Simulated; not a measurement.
# A MoS2/WS2 heterostructure: alignment and tunnelling, part 2 of 3

Aim: the band alignment of MoS2/WS2 and what a thin layer of the second crystal passes. The lead is MoS2 3R layers and the layer set into it WS2 3R layers, on a common net of side 3.17 Å (+0.0 % and +0.0 % against typed lattice constants near PBE's). Layer spacings come from each crystal relaxed along the normal on that net, and the joins take the mean spacing. The first steps treat the bulk crystals alone. r2SCAN has lattice constants of its own, so the true strain differs.

r2SCAN+D3(BJ) DFT, plane waves, PAW files (the session's first sound run).

So far, slowest decay in the lead, at its filling level (Å⁻¹): step 6 (transmission through the layer, stack MoS2 12 / WS2 3 …) 0.236.

## (7) T(E) of the stack, stack MoS2 12 / WS2 6, barrier thickness 12.37 Å

System of this step: MoS2 (12) / WS2 (6). The cell holds 18 atoms: 12 S, 4 Mo and 2 W. Its edges and angles: a = 3.170 Å, b = 3.170 Å, c = 36.970 Å, α = 90.0°, β = 90.0°, γ = 120.0°. Regions: 0: MoS2, 12 atoms (8 S and 4 Mo); 1: WS2, 6 atoms (4 S and 2 W). The structure's axis is c.

A thicker layer on the same net, with the same lead.

input.yaml reads:

```yaml
crystal:
  lattice:
    - [3.17, 0.0, 0.0]
    - [-1.585, 2.74530053, 0.0]
    - [0.0, 0.0, 36.9704624463]
  atoms:
    - { symbol: S, position: [0.3333333333, 0.6666666667, 0.0] }
    - { symbol: Mo, position: [0.0, 0.0, 0.0419929306] }
    - { symbol: S, position: [0.3333333333, 0.6666666667, 0.0840094062] }
    - { symbol: S, position: [0.0, 0.0, 0.1662620405] }
    - { symbol: Mo, position: [0.6666666667, 0.3333333333, 0.2082549712] }
    - { symbol: S, position: [0.0, 0.0, 0.2502714467] }
    - { symbol: S, position: [0.6666666667, 0.3333333333, 0.332524081] }
    - { symbol: Mo, position: [0.3333333333, 0.6666666667, 0.3745170117] }
    - { symbol: S, position: [0.6666666667, 0.3333333333, 0.4165334872] }
    - { symbol: S, position: [0.3333333333, 0.6666666667, 0.4987861215] }
    - { symbol: Mo, position: [0.0, 0.0, 0.5407790522] }
    - { symbol: S, position: [0.3333333333, 0.6666666667, 0.5827955277] }
    - { symbol: S, position: [0.0, 0.0, 0.6654772606] }
    - { symbol: W, position: [0.6666666667, 0.3333333333, 0.7076503791] }
    - { symbol: S, position: [0.0, 0.0, 0.7498423482] }
    - { symbol: S, position: [0.6666666667, 0.3333333333, 0.8329531796] }
    - { symbol: W, position: [0.3333333333, 0.6666666667, 0.8751262981] }
    - { symbol: S, position: [0.6666666667, 0.3333333333, 0.9173182671] }
kpoints:
  mp_grid: { grid: [12, 12, 1] }
scf:
  occupations: { method: fermi_dirac, width: 0.02585 }
  max_iter: 120
hamiltonian:
  xc: r2scan
output:
  eigenvalues: true
  transmission:
    leads: [[4, 7]]
    kpoints: [[0.0, 0.0], [0.1797, 0.1823]]
    e_range: [-2.0, 2.5]
    de: 0.06
  write_potential: true
  write_density: true
  volumetric_format: npy
  elf: true
```

The run is started by

```console
$ dft run input.yaml --threads 4 --pin off --max-ram 10240MiB --backend cpu --events-out ev --progress --plain --runs-dir out
```

Run time: 11 s. Hardware: 4 threads of AMD EPYC 9R45, shared host; peak memory 1.9 GiB.

Numbers from this step:

* free energy: -51551.8332 eV
* Fermi energy: 11.54 eV
* potential step in the lower lead: 2.7 meV

One spin. The transmission, mean over the listed wavevectors by energy, zero at the Fermi level:

```
energy (eV)  transmission, mean over the listed wavevectors
      -2.00                                           0.427
      -1.88                                           0.322
      -1.76                                               0
      -1.64                                           0.422
      -1.52                                           0.422
      -1.40                                           0.422
      -1.28                                           0.424
      -1.16                                           0.432
      -1.04                                           0.444
      -0.92                                           0.463
      -0.80                                           0.488
      -0.74                                           0.498
      -0.68                                           0.497
      -0.56                                           0.323
      -0.44                                               0
      -0.32                                               0
      -0.20                                               0
      -0.08                                               0
      -0.02                                               0
       0.04                                               0
       0.16                                               0
       0.34                                               0
       0.46                                               0
       0.58                                          0.0412
       0.70                                           0.110
       0.82                                           0.194
       0.94                                           0.283
       1.00                                           0.313
       1.06                                           0.247
       1.18                                               0
       1.30                                               0
       1.42                                           0.185
       1.54                                          0.0339
       1.66                                          9.2e-6
       1.78                                         0.00159
       1.90                                         0.00374
       1.96                                           0.385
       2.02                                               0
       2.14                                               0
       2.26                                               0
       2.38                                               0
       2.50                                               0
```

Valence density in the ca plane at fractional y = 0.333, with atoms of Mo and S and W within 0.2 Å of it. It is the smooth field of the valence electrons, not physical close to the nuclei.

Ten steps, logarithmic in the rise over the least value, from '0' (0.0 e/Å³) to '9' (6.4 e/Å³), each cell a mean:
```
33333333322100123345676543321013455543344555
12222222111000012347999743210124655653345656
11222221110000011248999742110125644554345535
22222222211000012346998643210024566653345656
33333333332100123344676443321012455544444555
44445444443211234444333444431001233344543333
55555555543211234444333444432100122335543322
44445444443211234444444444431001234444444433
```
Columns run along c (16.0 Å, from fractional 0.00 to 0.43 of the cell), rows up along a (3.2 Å). Atoms in or near the plane, at fractional coordinates: Mo at (0.21, 0.67), S at (0.33, 0.67), S at (0.42, 0.67).

ELF in the ca plane at fractional y = 0.333, with atoms of Mo and S and W within 0.2 Å of it. It is the smooth field of the valence electrons, not physical close to the nuclei.

Ten even steps from '0' (0.01) to '9' (0.94), each cell a mean:
```
44222224443100135542464245531037988862136888
11123311100000012225777522100169954773147636
00134310000000001126637621100179920574157304
11223221111000012224777422200069965773147757
54212124554200245642353246541027888852126888
87422237887400477774222477774101355422322454
88433247888511588875323678886100011113421111
87422236877400477764222477774002466422222565
```
Columns run along c (16.0 Å, from fractional 0.00 to 0.43 of the cell), rows up along a (3.2 Å). Atoms in or near the plane, at fractional coordinates: Mo at (0.21, 0.67), S at (0.33, 0.67), S at (0.42, 0.67).

Electrostatic potential energy in the ca plane at fractional y = 0.333, with atoms of Mo and S and W within 0.2 Å of it. With pseudopotentials it is smooth inside the atoms' cores, unlike the true potential.

Values in eV, 5 rows by 16 columns, each cell a mean:
```
 12   9  11  13  15  14   9 -22  -9  12  15   7 -14   6   5 -15
 14  13  14  15  16  15   6 -32 -20  13  16  -2 -23   3   0 -23
 12   9  11  13  15  15   9 -22  -9  12  15   7 -15   6   5 -15
  6  -2   5   7  15  12   6   7   8   7  14  14  10   1   2  11
  6  -3   5   8  15  12   6   7   8   6  14  15  11   1   2  11
```
Columns run along c (16.0 Å, from fractional 0.00 to 0.43 of the cell; values clipped at the 3rd and 97th percentile), rows up along a (3.2 Å). Atoms in or near the plane, at fractional coordinates: Mo at (0.21, 0.67), S at (0.33, 0.67), S at (0.42, 0.67).

At the listed wavevectors the lead's channels close after -0.56 eV and open again at +0.52 eV (grid energies). At +0.72 eV, 0.2 eV over the upper of these grid energies, the mean transmission is 0.12, and at -0.76 eV it is 0.49. In the worse lead the potential repeats within 2.7 meV, which the program lets pass.

## (8) Transmission through the layer, stack MoS2 12 / WS2 9, barrier thickness 18.56 Å

System of this step: MoS2 (12) / WS2 (9). The cell holds 21 atoms: 14 S, 4 Mo and 3 W. Cell: a = 3.170 Å, b = 3.170 Å, c = 43.201 Å, α = 87.9°, β = 92.1°, γ = 120.0°. Regions: 0: MoS2, 12 atoms (8 S and 4 Mo); 1: WS2, 9 atoms (6 S and 3 W). The structure's axis is c.

input.yaml reads:

```yaml
crystal:
  lattice:
    - [3.17, 0.0, 0.0]
    - [-1.585, 2.74530053, 0.0]
    - [-1.585, 0.9151001767, 43.1621246197]
  atoms:
    - { symbol: S, position: [0.3333333333, 0.6666666667, 0.0] }
    - { symbol: Mo, position: [0.0119896636, -0.0119896636, 0.0359689908] }
    - { symbol: S, position: [0.357319383, 0.642680617, 0.071958149] }
    - { symbol: S, position: [0.0474705125, -0.0474705125, 0.1424115374] }
    - { symbol: Mo, position: [0.7261268428, 0.2738731572, 0.1783805283] }
    - { symbol: S, position: [0.0714565622, -0.0714565622, 0.2143696865] }
    - { symbol: S, position: [0.7616076916, 0.2383923084, 0.2848230748] }
    - { symbol: Mo, position: [0.4402640219, 0.5597359781, 0.3207920657] }
    - { symbol: S, position: [0.7855937413, 0.2144062587, 0.3567812239] }
    - { symbol: S, position: [0.4757448707, 0.5242551293, 0.4272346122] }
    - { symbol: Mo, position: [0.154401201, -0.154401201, 0.4632036031] }
    - { symbol: S, position: [0.4997309204, 0.5002690796, 0.4991927613] }
    - { symbol: S, position: [0.1900045645, -0.1900045645, 0.5700136934] }
    - { symbol: W, position: [0.8687123413, 0.1312876587, 0.606137024] }
    - { symbol: S, position: [0.214092167, -0.214092167, 0.6422765009] }
    - { symbol: S, position: [0.9044883256, 0.0955116744, 0.7134649769] }
    - { symbol: W, position: [0.5831961025, 0.4168038975, 0.7495883075] }
    - { symbol: S, position: [0.9285759281, 0.0714240719, 0.7857277844] }
    - { symbol: S, position: [0.6189720868, 0.3810279132, 0.8569162603] }
    - { symbol: W, position: [0.2976798636, -0.2976798636, 0.8930395909] }
    - { symbol: S, position: [0.6430596893, 0.3569403107, 0.9291790678] }
kpoints:
  mp_grid: { grid: [12, 12, 1] }
scf:
  occupations: { method: fermi_dirac, width: 0.02585 }
  max_iter: 120
hamiltonian:
  xc: r2scan
output:
  eigenvalues: true
  dos: { projected: true, e_range: [-5, 7], de: 0.05 }
  transmission:
    leads: [[4, 7]]
    kpoints: [[0.0, 0.0], [0.1797, 0.1823]]
    e_range: [-2.0, 2.5]
    de: 0.06
  write_potential: true
  write_density: true
  volumetric_format: npy
checkpoint:
  write: b9.run
  compress: false
  write_wavefunctions: false
```

Elapsed: 35 s, on 4 threads; peak memory 2.9 GiB.

One spin. The transmission, mean over the listed wavevectors by energy, zero at the Fermi level:

```
energy (eV)  transmission, mean over the listed wavevectors
      -2.00                                           0.352
      -1.76                                               0
      -1.58                                           0.356
      -1.34                                           0.401
      -1.16                                           0.463
      -0.98                                           0.500
      -0.92                                           0.490
      -0.74                                           0.411
      -0.50                                               0
      -0.26                                               0
      -0.08                                               0
      -0.02                                               0
       0.16                                               0
       0.34                                               0
       0.58                                         0.00769
       0.76                                          0.0780
       1.00                                           0.475
       1.24                                               0
       1.36                                           0.160
       1.42                                           0.126
       1.66                                          3.5e-9
       1.84                                          5.1e-4
       1.96                                           0.431
       2.08                                               0
       2.26                                               0
       2.50                                               0
```

At the listed wavevectors the lead's channels close after -0.56 eV and open again at +0.52 eV (grid energies). At +0.72 eV, 0.2 eV over the upper of these grid energies, the mean transmission is 0.051, and at -0.76 eV it is 0.42. In the worse lead the potential repeats within 3.4 meV, which the program lets pass.

## (9) Side by side

Times are for 4 threads of AMD EPYC 9R45, shared host. The series side by side:

```
no.  barrier thickness (Å)  potential step in the lower lead (meV)  time  memory (GiB)
  1                   6.18                                     1.7  16 s           1.7
  2                  12.37                                     2.7  11 s           1.9
  3                  18.56                                     3.4  35 s           2.9
```

The runs together. The transmission, mean over the listed wavevectors by energy, zero at the Fermi level:

```
energy (eV)     6.18    12.37    18.56
     -2.000    0.481    0.427    0.352
     -1.820        0        0        0
     -1.580    0.479    0.423    0.356
     -1.400    0.475    0.422    0.385
     -1.220    0.468    0.427    0.442
     -0.980    0.455    0.453    0.500
     -0.800    0.434    0.488    0.439
     -0.740    0.421    0.498    0.411
     -0.620    0.374    0.464    0.393
     -0.380        0        0        0
     -0.200        0        0        0
     -0.020        0        0        0
      0.220        0        0        0
      0.400        0        0        0
      0.580    0.178   0.0412  0.00769
      0.820    0.337    0.194    0.159
      0.880    0.343    0.240    0.307
      1.000    0.318    0.313    0.475
      1.180        0        0        0
      1.420    0.381    0.185    0.126
      1.600        0        0        0
      1.780  0.00144  0.00159   4.5e-6
      1.960   0.0639    0.385    0.431
      2.020  0.00820        0        0
      2.200        0        0        0
      2.380        0        0        0
```

## (10) Aligning the bands

This step: Band offsets by the line-up of averaged potentials, r2SCAN DFT, plane waves, PAW files.

The middles of both crystals in the thickest stack are taken as bulk-like. The averaged potential there ties each bulk run's band edges to one scale.

align.yaml reads:

```yaml
offset:
  left: { bulk: { run: MoS2.run }, window: [6.664, 14.865], period: 6.1468 }
  right: { bulk: { run: WS2.run }, window: [29.239, 35.43], period: 6.1917 }
  interface: { run: b9.run, axis: 3 }
```

The run is started by

```console
$ dft align-bands align.yaml -- --threads 4 --pin off
```

It took 0.06 s on 4 threads.

This step gave:

```yaml
valence_band_offset: 0.1567 eV
conduction_band_offset: 0.2952 eV
line_up_of_the_mean_potentials: 0.09586 eV
climb_of_the_potential_across_the_left_window: 0.004544 eV
climb_of_the_potential_across_the_right_window: -0.004423 eV
```

The valence offset is +0.16 eV. Inside the windows the averaged potential varies by 0.0045 eV at most, within the program's limit of 0.03 eV. By hand: the valence edge lies +6.024 eV from the mean potential in the first crystal and +6.085 eV in the second, and the means differ by +0.096 eV across the join, so the offset is (+6.085) − (+6.024) + (+0.096) = +0.157 eV.

## (11) The alignment as a diagram

This step: Band alignment, r2SCAN DFT, plane waves, PAW files.

No new run: the edges on one scale.

The band alignment (eV, zero at the valence edge of the left side):

```
               conduction bottom  valence top
MoS2 (r2SCAN)               1.01         0.00
 WS2 (r2SCAN)               1.30         0.16
```

## (12) Relaxing the interfaces

This step: r2SCAN+D3(BJ) DFT, plane waves, PAW files.

The stack is relaxed at a fixed cell, since the spacings at the joins were only estimated. The total length stays as laid. The atoms in the middle of the lead are held.

input.yaml: that of step 8 with these lines changed.

```diff
@@ -30,3 +30,3 @@
 scf:
-  occupations: { method: fermi_dirac, width: 0.02585 }
+  occupations: { method: fixed }
   max_iter: 120
@@ -34,16 +34,8 @@
   xc: r2scan
+  dispersion: d3bj
+relax:
+  f_tol: 0.03
+  max_steps: 40
+  constraints: [{ sites: [3, 4, 5, 6, 7, 8] }]
 output:
-  eigenvalues: true
-  dos: { projected: true, e_range: [-5, 7], de: 0.05 }
-  transmission:
-    leads: [[4, 7]]
-    kpoints: [[0.0, 0.0], [0.1797, 0.1823]]
-    e_range: [-2.0, 2.5]
-    de: 0.06
-  write_potential: true
-  write_density: true
-  volumetric_format: npy
-checkpoint:
-  write: b9.run
-  compress: false
-  write_wavefunctions: false
+  forces: true
```

The run is started by

```console
$ dft run input.yaml --threads 4 --pin off --max-ram 10240MiB --backend cpu --events-out ev --progress --plain --runs-dir out
```

Wall time 42 s (4 threads); peak memory 2.7 GiB; 2.8 min of CPU time.

Hardly anything moved in the relaxation; the energy changed by under 0.2 meV an atom.

Numbers from this step:

* free energy: -63767.6832 eV
* Fermi energy: 11.17 eV

The largest force component on a free atom ends at 0.0052 eV/Å.

## (13) T(E) with relaxed joins, stack MoS2 12 / WS2 9, barrier thickness 18.56 Å

This step: r2SCAN DFT, plane waves, PAW files; ballistic transmission by layer matching, the first crystal as both leads.

T(E) again on the relaxed positions.

input.yaml: that of step 12 with these lines changed.

```diff
@@ -30,3 +30,3 @@
 scf:
-  occupations: { method: fixed }
+  occupations: { method: fermi_dirac, width: 0.02585 }
   max_iter: 120
@@ -34,8 +34,16 @@
   xc: r2scan
-  dispersion: d3bj
-relax:
-  f_tol: 0.03
-  max_steps: 40
-  constraints: [{ sites: [3, 4, 5, 6, 7, 8] }]
 output:
-  forces: true
+  eigenvalues: true
+  dos: null
+  transmission:
+    leads: [[4, 7]]
+    kpoints: [[0.0, 0.0], [0.1797, 0.1823]]
+    e_range: [-2.0, 2.5]
+    de: 0.06
+  write_potential: true
+  write_density: true
+  volumetric_format: npy
+checkpoint:
+  write: relaxed.run
+  compress: false
+  write_wavefunctions: false
```

The job ended after 33 s (4 threads; peak memory 2.8 GiB; 2.2 min of CPU time).

Numbers from this step:

* free energy: -63763.4659 eV
* Fermi energy: 11.59 eV

(Continued in part 3 of 3.)

[Logs are printed without paths, hosts, clocks, repeated set-up lines and the standing remarks that a program may print on its own settings, such as how far it seeks lower states.]

[Hosts, paths, dates, database ids (printed as entryN), source tags and the programs' standing remarks are cut or masked in the printed files.]
